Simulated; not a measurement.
# Ta2N(OH)2 MXene under W2CF2 MXene, AB: dipole of the cell against applied field, fitted and tested on a withheld row

System: Ta2N(OH)2 MXene under W2CF2 MXene, AB, 2 H, 2 O, 2 Ta, 1 N, 2 F, 2 W and 1 C in the cell. Cell as run: a = 3.272, b = 3.272, c = 30.913 Å, angles 90.0, 90.0, 120.0°, 12 atoms. From the study “Stack of Ta2N(OH)2 MXene under W2CF2 MXene, shifted by a third of the diagonal in a perpendicular field”.

Method: plane-wave DFT, PBE-D3(BJ), built-in PAW; response to a field along the normal, atoms held. The program's warnings: vacuum below Fermi, vacuum density over bound and xc potential rough in thin density. There is no gap over 0.03 eV, with or without the field. The first relaxation ran with spin and lost its moment, and the later runs have none; other magnetic states were not tried. Spin-orbit coupling is left out, which matters for the bands of elements this heavy.

The table, with one value held back:

| applied field (V/Å) | dipole of the cell (e·Å) |
| --- | --- |
| -0.3 | -0.3271 |
| -0.1 | -0.1675 |
| 0 | ? |
| 0.1 | -0.0062 |
| 0.5 | 0.3226 |

What dipole of the cell should the row at applied field = 0 V/Å hold? Fit a suitable law to the other rows.

**Law.** In a weak field the induced dipole is proportional to the field, so the points should lie on a straight line whose intercept is the permanent dipole. In symbols, p = c0 + c1 F, with dipole of the cell in e·Å.

**Fit.** Least squares on 4 rows: the means are 0.05 for F and -0.04455 for the value; the sums about the means are Sxx = 0.35 and Sxy = 0.28447. So c1 = Sxy/Sxx = 0.812771 and c0 = -0.04455 − c1 × 0.05 = -0.085189.

| applied field (V/Å) | computed | fit | computed − fit |
| --- | --- | --- | --- |
| -0.3 | -0.3271 | -0.32902 | 0.00192 |
| -0.1 | -0.1675 | -0.16647 | -0.00103 |
| 0.1 | -0.0062 | -0.00391 | -0.00229 |
| 0.5 | 0.3226 | 0.32120 | 0.00140 |

The slope, 0.813 e Å²/V, is the response of the cell; times 14.40 eV Å it is a polarisability volume α of 11.7 Å³. Over the cell's area of 9.27 Å², 4πα/A = 15.9 Å, which in a slab model is d (1 − 1/ε).

**Prediction.** At applied field = 0 V/Å the law predicts -0.08519 e·Å. The computed value is -0.0871 e·Å, 0.00191 below the prediction (2.2 % of it). The row lies between fitted rows, so this is an interpolation. The miss is about equal to the rms residual of the fit, 0.00173.

Measured cost of this study's runs, whether or not they are used above (PBE-D3(BJ), Ta2H2W2CNO2F2, 12 atoms, k-mesh 18×18×1, cutoff 420 eV), all on 4 threads of Intel Xeon Platinum 8559C (Emerald Rapids), shared host:

| run | runs | wall time |
| --- | --- | --- |
| SCF, bands and DOS | 2 | 62 to 75 s each |
| SCF and bands | 3 | 30 to 36 s each |

[Hosts, paths, dates, database ids (printed as entryN), source tags and the programs' standing remarks are cut or masked in the printed files.]

[Maps of the electrostatic potential energy from the program leave out the sawtooth potential of an applied field or a dipole correction, so their vacuum need not be flat; planar profiles and work functions include it.]
